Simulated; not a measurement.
# Band gap of As (honeycomb bilayer) from density functionals to GW

Aim: the gap of As (honeycomb bilayer) at several levels of theory on one structure, with the time that each takes.

Calculated with an electronic-structure code; density functionals, hybrids and G0W0, plane waves, PAW.

Most raw output is cut from this account.

In doubt: masses and optical values from hybrid runs of this build are listed as unsure (step 6), which bears on the screening that GW takes from such a start.

## 1. Starting point

The cell holds 4 atoms: 4 As. Its edges and angles: a = 3.614 Å, b = 3.614 Å, c = 34.100 Å, α = 90.0°, β = 90.0°, γ = 120.0°. Regions: layer 1 (As-hc), 2 atoms (2 As); layer 2 (As-hc), 2 atoms (2 As). Vacuum lies along c.

Coordinates:

```cif
data_structure
_symmetry_space_group_name_H-M 'P 1'
_symmetry_Int_Tables_number 1
_cell_length_a 3.6140
_cell_length_b 3.6140
_cell_length_c 34.1000
_cell_angle_alpha 90.000
_cell_angle_beta 90.000
_cell_angle_gamma 120.000
_cell_volume 385.71
loop_
_atom_site_label
_atom_site_type_symbol
_atom_site_fract_x
_atom_site_fract_y
_atom_site_fract_z
_atom_site_occupancy
As1 As 0.33333 0.66667 0.46069 1
As2 As 0.66667 0.33333 0.42017 1
As3 As 0.00000 0.00000 0.57983 1
As4 As 0.66667 0.33333 0.53946 1
```

The structure was relaxed with PBE-D3(BJ). At the settings of the band run the largest force is still 0.10 eV/Å. The runs that relaxed it are not among those shown. The Coulomb interaction is cut off across the vacuum.

The logs state that the PAW files were generated under PBE.

## 2. PBE on the 6×6×1 mesh

Levels along a band path and on the mesh show where this functional puts the band edges.

This step: DFT, PBE, plane waves, PAW; PAW set soft_1.

File input.yaml:

```yaml
crystal:
  lattice:
    - [3.614021696, 0.0, 0.0]
    - [-1.807010848, 3.1298345985, 0.0]
    - [0.0, 0.0, 34.1]
  atoms:
    - { symbol: As, position: [0.3333333333, 0.6666666667, 0.4606872782] }
    - { symbol: As, position: [0.6666666667, 0.3333333333, 0.4201710997] }
    - { symbol: As, position: [0.0, 0.0, 0.5798289003] }
    - { symbol: As, position: [0.6666666667, 0.3333333333, 0.5394617589] }
  periodic: [true, true, false]
kpoints:
  mp_grid: { grid: [6, 6, 1] }
  band_path:
    path:
      - [0, 0, 0]
      - [0.5, 0, 0]
      - [0.3333333333333, 0.3333333333333, 0]
      - [0, 0, 0]
    npoints: 10
hamiltonian:
  xc: pbe
  pseudopotentials: { kind: paw, paw: { folder: soft_1 } }
scf:
  occupations: { method: fermi_dirac, width: 0.02 }
  n_extra_bands: 5
output:
  eigenvalues: true
  forces: true
  stress: true
  write_density: true
  write_potential: true
  elf: true
  volumetric_format: npy
```

Run with:

```sh
> dft run input.yaml --threads 4 --pin off --max-ram 17510MiB --backend cpu --events-out ev --progress --plain --runs-dir out
```

Elapsed: 7.6 s, on 4 threads of Arm Neoverse V1, shared host; peak memory 0.78 GiB.

Numbers from this step:

| Property | Result |
| --- | --- |
| filled bands | 30 |
| gap | 0.3905 eV |
| valence top at | k = (0.067, 0.067, 0.000) |
| conduction bottom at | k = (0.350, 0.000, 0.000) |
| least direct gap | 1.194 eV |
| cell height | 34.1 Å |
| thickness between outer atoms | 5.444 Å |
| ionisation potential (top face) | 4.587 eV |
| electron affinity (top face) | 4.197 eV |

Over mesh and path the gap is 0.391 eV, from k = (0.067, 0.067, 0.000) to k = (0.350, 0.000, 0.000). The least direct gap found is 1.194 eV, at k = Γ.

## 3. PBE+SOC on the 6×6×1 mesh

This run has two-component orbitals with spin-orbit coupling.

This step: DFT, PBE with spin-orbit coupling, plane waves, PAW; PAW set soft_1.

File input.yaml:

```yaml
crystal:
  lattice:
    - [3.614021696, 0.0, 0.0]
    - [-1.807010848, 3.1298345985, 0.0]
    - [0.0, 0.0, 34.1]
  atoms:
    - { symbol: As, position: [0.3333333333, 0.6666666667, 0.4606872782] }
    - { symbol: As, position: [0.6666666667, 0.3333333333, 0.4201710997] }
    - { symbol: As, position: [0.0, 0.0, 0.5798289003] }
    - { symbol: As, position: [0.6666666667, 0.3333333333, 0.5394617589] }
  periodic: [true, true, false]
kpoints:
  mp_grid: { grid: [6, 6, 1] }
  band_path:
    path:
      - [0.0, 0.0, 0.0]
      - [0.5, 0.0, 0.0]
      - [0.3333333333, 0.3333333333, 0.0]
      - [0.0666666667, 0.0666666667, 0.0]
      - [0.35, 0.0, 0.0]
    npoints: 1
hamiltonian:
  xc: pbe
  pseudopotentials: { kind: paw_fr, paw: { folder: soft_1 } }
scf:
  occupations: { method: fermi_dirac, width: 0.02 }
  n_extra_bands: 10
magnetization:
  noncollinear: true
  spin_orbit: true
output:
  eigenvalues: true
  forces: true
  stress: true
```

Elapsed: 30 s, on 4 threads; peak memory 2.1 GiB; 2 min of CPU time.

Numbers from this step:

```yaml
gap: 0.3670 eV
valence_top_at: k = (0.067, 0.067, 0.000)
conduction_bottom_at: k = (0.350, 0.000, 0.000)
least_direct_gap: 1.161 eV
cell_height: 34.1 Å
thickness_between_outer_atoms: 5.444 Å
ionisation_potential_top_face: 4.563 eV
electron_affinity_top_face: 4.196 eV
```

Over mesh and listed points the gap is 0.367 eV, from k = (0.067, 0.067, 0.000) to k = (0.350, 0.000, 0.000). The least direct gap found is 1.161 eV, at k = Γ. PBE+SOC against PBE: 0.367 − 0.391 = −0.024 eV, with the same mesh, set of files (read in its fully relativistic form for the spin-orbit run) and cutoff, and both edges at the same k points. The spin-orbit run sees mesh and listed points alone, so its gap is an upper bound: the coupling can move an edge off these points, the more so as this crystal has no centre of inversion, and the change over the zone, its sign included where it is small, is not known.

## 4. HSE06 on the 6×6×1 mesh

HSE06 mixes in a quarter of exact exchange at short range.

This step: DFT, HSE06, plane waves, PAW; PAW set soft_1.

input.yaml, the sections that differ from step 3:

```yaml
hamiltonian:
  xc: hse06
  pseudopotentials: { kind: paw, paw: { folder: soft_1 } }
scf:
  occupations: { method: fixed }
  n_extra_bands: 5
output:
  eigenvalues: true
  write_density: true
  write_potential: true
  elf: true
  volumetric_format: npy
# crystal, kpoints: as in step 3
# magnetization: removed
```

The job ended after 2.2 min (4 threads; peak memory 4.9 GiB; 8.3 min of CPU time).

This step gave:

- gap: 0.8375 eV
- valence top at: k = (0.067, 0.067, 0.000)
- conduction bottom at: k = (0.350, 0.000, 0.000)
- least direct gap: 1.748 eV
- ionisation potential (top face): 4.911 eV
- electron affinity (top face): 4.073 eV
- exact-exchange fraction: 0.25

Over mesh and listed points the gap is 0.838 eV, from k = (0.067, 0.067, 0.000) to k = (0.350, 0.000, 0.000). The least direct gap found is 1.748 eV, at k = Γ. On the 6×6×1 mesh alone the same run gives 1.063 eV, so that mesh misses an edge of HSE06: 1.063 − 0.838 = +0.225 eV. HSE06 against PBE: 0.838 − 0.391 = +0.447 eV, with the same mesh, files and cutoff, and both edges at the same k points. The program's warnings for this run: xc potential rough in thin density.

## 5. G0W0@PBE, 6×6×1 mesh, 568 empty bands, screening to 75 eV, PAW set soft_1 files

G0W0 replaces the xc potential by a self-energy built once from the orbitals of the start. Levels are corrected in the window of bands that the input names, at points of the mesh.

This step: G0W0 on PBE, plane waves, PAW; PAW set soft_1.

File input.yaml:

```yaml
crystal:
  lattice:
    - [3.614021696, 0.0, 0.0]
    - [-1.807010848, 3.1298345985, 0.0]
    - [0.0, 0.0, 34.1]
  atoms:
    - { symbol: As, position: [0.3333333333, 0.6666666667, 0.4606872782] }
    - { symbol: As, position: [0.6666666667, 0.3333333333, 0.4201710997] }
    - { symbol: As, position: [0.0, 0.0, 0.5798289003] }
    - { symbol: As, position: [0.6666666667, 0.3333333333, 0.5394617589] }
  periodic: [true, true, false]
kpoints:
  mp_grid: { grid: [6, 6, 1] }
hamiltonian:
  xc: pbe
  pseudopotentials: { kind: paw, paw: { folder: soft_1 } }
scf:
  occupations: { method: fixed }
  convergence: { dr2_threshold: 1.0e-10 }
gw:
  n_empty_bands: 568
  ecut_chi: 75.0
  qp_bands: [v2, c2]
  qp_kpoints: band_edges
  screening: { model: contour_deformation }
```

Run time: 11 min. Hardware: 4 threads; peak memory 7 GiB; 44 min of CPU time.

Numbers from this step:

- bands summed: 598
- plane waves in the screening matrix: 607
- G0W0 gap over the corrected points: 1.199 eV
- k of the valence top: 0, 0.1667, 0
- k of the conduction bottom: 0, 0.3333, 0
- starting gap on the mesh: 0.6188 eV
- Z at the valence top: 0.7314
- Z at the conduction bottom: 0.7452
- least direct G0W0 gap over the corrected points: 1.955 eV

Over 5 of 7 irreducible mesh points the G0W0 gap is 1.199 eV, from k = (0.000, 0.167, 0.000) to k = (0.000, 0.333, 0.000). The PBE gap of this run on the mesh is 0.619 eV. The two states that bound the G0W0 gap lie that far apart at the start, so the correction of the gap is 1.199 − 0.619 = +0.580 eV. The program's warnings for this run: eigensolver not converged.

## 6. G0W0@HSE06, 6×6×1 mesh, 264 empty bands, screening to 45 eV, PAW set soft_1 files

This step: G0W0 on HSE06, plane waves, PAW; PAW set soft_1.

input.yaml, as its differences from that of step 5:

```diff
@@ -14,3 +14,3 @@
 hamiltonian:
-  xc: pbe
+  xc: hse06
   pseudopotentials: { kind: paw, paw: { folder: soft_1 } }
@@ -18,6 +18,5 @@
   occupations: { method: fixed }
-  convergence: { dr2_threshold: 1.0e-10 }
 gw:
-  n_empty_bands: 568
-  ecut_chi: 75.0
+  n_empty_bands: 264
+  ecut_chi: 45
   qp_bands: [v2, c2]
```

Elapsed: 8.2 min, on 4 threads; peak memory 5 GiB.

Numbers from this step:

```
bands summed                                    : 294
plane waves in the screening matrix             : 223
G0W0 gap over the corrected points              : 1.385 eV
k of the valence top                            : 0, 0.1667, 0
k of the conduction bottom                      : 0, 0.3333, 0
starting gap on the mesh                        : 1.063 eV
Z at the valence top                            : 0.7692
Z at the conduction bottom                      : 0.7794
least direct G0W0 gap over the corrected points : 2.284 eV
```

Over 5 of 7 irreducible mesh points the G0W0 gap is 1.385 eV, from k = (0.000, 0.167, 0.000) to k = (0.000, 0.333, 0.000). The HSE06 gap of this run on the mesh is 1.063 eV. Other states bound it: the two that bound the G0W0 gap lie 1.090 eV apart in HSE06, so state for state the correction is 1.385 − 1.090 = +0.295 eV, while gap against gap it is 1.385 − 1.063 = +0.322 eV. G0W0@HSE06 against G0W0@PBE with 598 bands: 1.385 − 1.199 = +0.186 eV. The runs also differ in empty bands (568 and 264) and screening cutoff (eV) (75.0 and 45), so how much of this comes from the start alone is not known.

## 7. The ladder

Each gap is the least one over the points named; times are wall times on shared hosts, not benchmarks. A G0W0 time includes the run's own self-consistent start. Runs with listed points see these and the mesh alone, so an edge that moves elsewhere is missed. Rows marked * are further runs, not shown as steps, whose inputs differ from the G0W0 step on the same start in the columns given; solver thresholds can differ too.

| level | mesh | files, cutoff | bands summed, screening | points | gap (eV) | valence top | conduction bottom | least direct gap (eV) | time |
| --- | --- | --- | --- | --- | --- | --- | --- | --- | --- |
| PBE | 6×6×1 | soft_1 PAW, 420 eV | - | mesh and path | 0.391 | (0.067, 0.067, 0.000) | (0.350, 0.000, 0.000) | 1.194 | 7.6 s |
| PBE+SOC | 6×6×1 | soft_1 PAW, 420 eV | - | mesh and listed points | 0.367 | (0.067, 0.067, 0.000) | (0.350, 0.000, 0.000) | 1.161 | 30 s |
| HSE06 | 6×6×1 | soft_1 PAW, 420 eV | - | mesh and listed points | 0.838 | (0.067, 0.067, 0.000) | (0.350, 0.000, 0.000) | 1.748 | 2.2 min |
| G0W0@PBE* | 6×6×1 | soft_1 PAW, 420 eV | 259, 41 eV | 5 of 7 irreducible mesh points | 1.078 | (0.000, 0.167, 0.000) | (0.000, 0.333, 0.000) | 1.928 | 1.8 min |
| G0W0@PBE | 6×6×1 | soft_1 PAW, 420 eV | 598, 75 eV | 5 of 7 irreducible mesh points | 1.199 | (0.000, 0.167, 0.000) | (0.000, 0.333, 0.000) | 1.955 | 11 min |
| G0W0@HSE06 | 6×6×1 | soft_1 PAW, 420 eV | 294, 45 eV | 5 of 7 irreducible mesh points | 1.385 | (0.000, 0.167, 0.000) | (0.000, 0.333, 0.000) | 2.284 | 8.2 min |

## 8. What came out

```json
{
  "PBE, over mesh and path": "0.391 eV",
  "PBE+SOC, over mesh and listed points": "0.367 eV",
  "HSE06, over mesh and listed points": "0.838 eV",
  "G0W0@PBE (598 bands, 6×6×1), over 5 of 7 irreducible mesh points": "1.199 eV",
  "G0W0@HSE06, over 5 of 7 irreducible mesh points": "1.385 eV",
  "known limits": "finite bands, screening cutoff and k mesh; no spin-orbit coupling in G0W0"
}
```

The rows run from 0.367 eV (PBE+SOC) to 1.385 eV (G0W0@HSE06). They differ in bands and screening cutoff of G0W0 and the points over which the gap was sought as well as in level, so only pairs that share these are like for like. PBE+SOC against PBE: 0.367 − 0.391 = −0.024 eV, with the same mesh, set of files (read in its fully relativistic form for the spin-orbit run) and cutoff, and both edges at the same k points. The spin-orbit run sees mesh and listed points alone, so its gap is an upper bound: the coupling can move an edge off these points, the more so as this crystal has no centre of inversion, and the change over the zone, its sign included where it is small, is not known. HSE06 against PBE: 0.838 − 0.391 = +0.447 eV, with the same mesh, files and cutoff, and both edges at the same k points. G0W0@PBE (598 bands, 6×6×1) moves the gap of its own start on the mesh by 1.199 − 0.619 = +0.580 eV, between the same two levels. Over mesh and path, PBE puts the valence top at k = (0.067, 0.067, 0.000) and conduction bottom at k = (0.350, 0.000, 0.000), where no G0W0 correction was computed. The G0W0 gap over the whole zone is therefore not known from this run; at its settings it can only be equal to or under the 1.199 eV found, and no correction is carried over from another point. For the start itself the gap is 0.391 eV over mesh and path and 0.619 eV on the mesh of the G0W0 run. G0W0@HSE06 moves the gap of its own start on the mesh by 1.385 − 1.063 = +0.322 eV, with other states at the edges (they lie 1.090 eV apart at the start). Over mesh and listed points, HSE06 puts the valence top at k = (0.067, 0.067, 0.000) and conduction bottom at k = (0.350, 0.000, 0.000), where no G0W0 correction was computed. The G0W0 gap over the whole zone is therefore not known from this run; at its settings it can only be equal to or under the 1.385 eV found, and no correction is carried over from another point. For the start itself the gap is 0.838 eV over mesh and listed points and 1.063 eV on the mesh of the G0W0 run. What spin-orbit coupling does to the G0W0 levels was not computed, so no sum with the G0W0 gap is formed. For G0W0@PBE: from 259 bands and 41 eV to 598 bands and 75 eV the gap moves by 1.199 − 1.078 = +0.121 eV; bands and screening cutoff rise together, so their parts are not told apart. Two runs can't test a law of convergence, so the limit is not known. The other G0W0 rows are shown at one basis each (294 bands), so their distance from the limit is not known here. For G0W0@PBE (598 bands, 6×6×1): the program's warnings for this run: eigensolver not converged. The G0W0 runs are scalar-relativistic. No pair of G0W0 runs that differ in the mesh alone is shown (6×6×1 is a supercell whose nearest images lie 22 Å apart), so the error from the mesh is not known here. G0W0 is shown with one set of atomic data (soft_1 PAW), so the error from the files is not known here.

[Paths, hosts, dates, memory and timing lines, banners, echoed tables and standing remarks are left out of the program output.]

[Logs are printed without paths, hosts, clocks, repeated set-up lines and the standing remarks that a program may print on its own settings, such as how far it seeks lower states.]

[Runs of the session that timed out or met a known fault of the program may be left out.]

[Cells called generated may have been cut or substituted from an entry of the Crystallography Open Database or the Materials Project.]

[Hosts, paths, dates, database ids (printed as entryN), source tags and the programs' standing remarks are cut or masked in the printed files.]
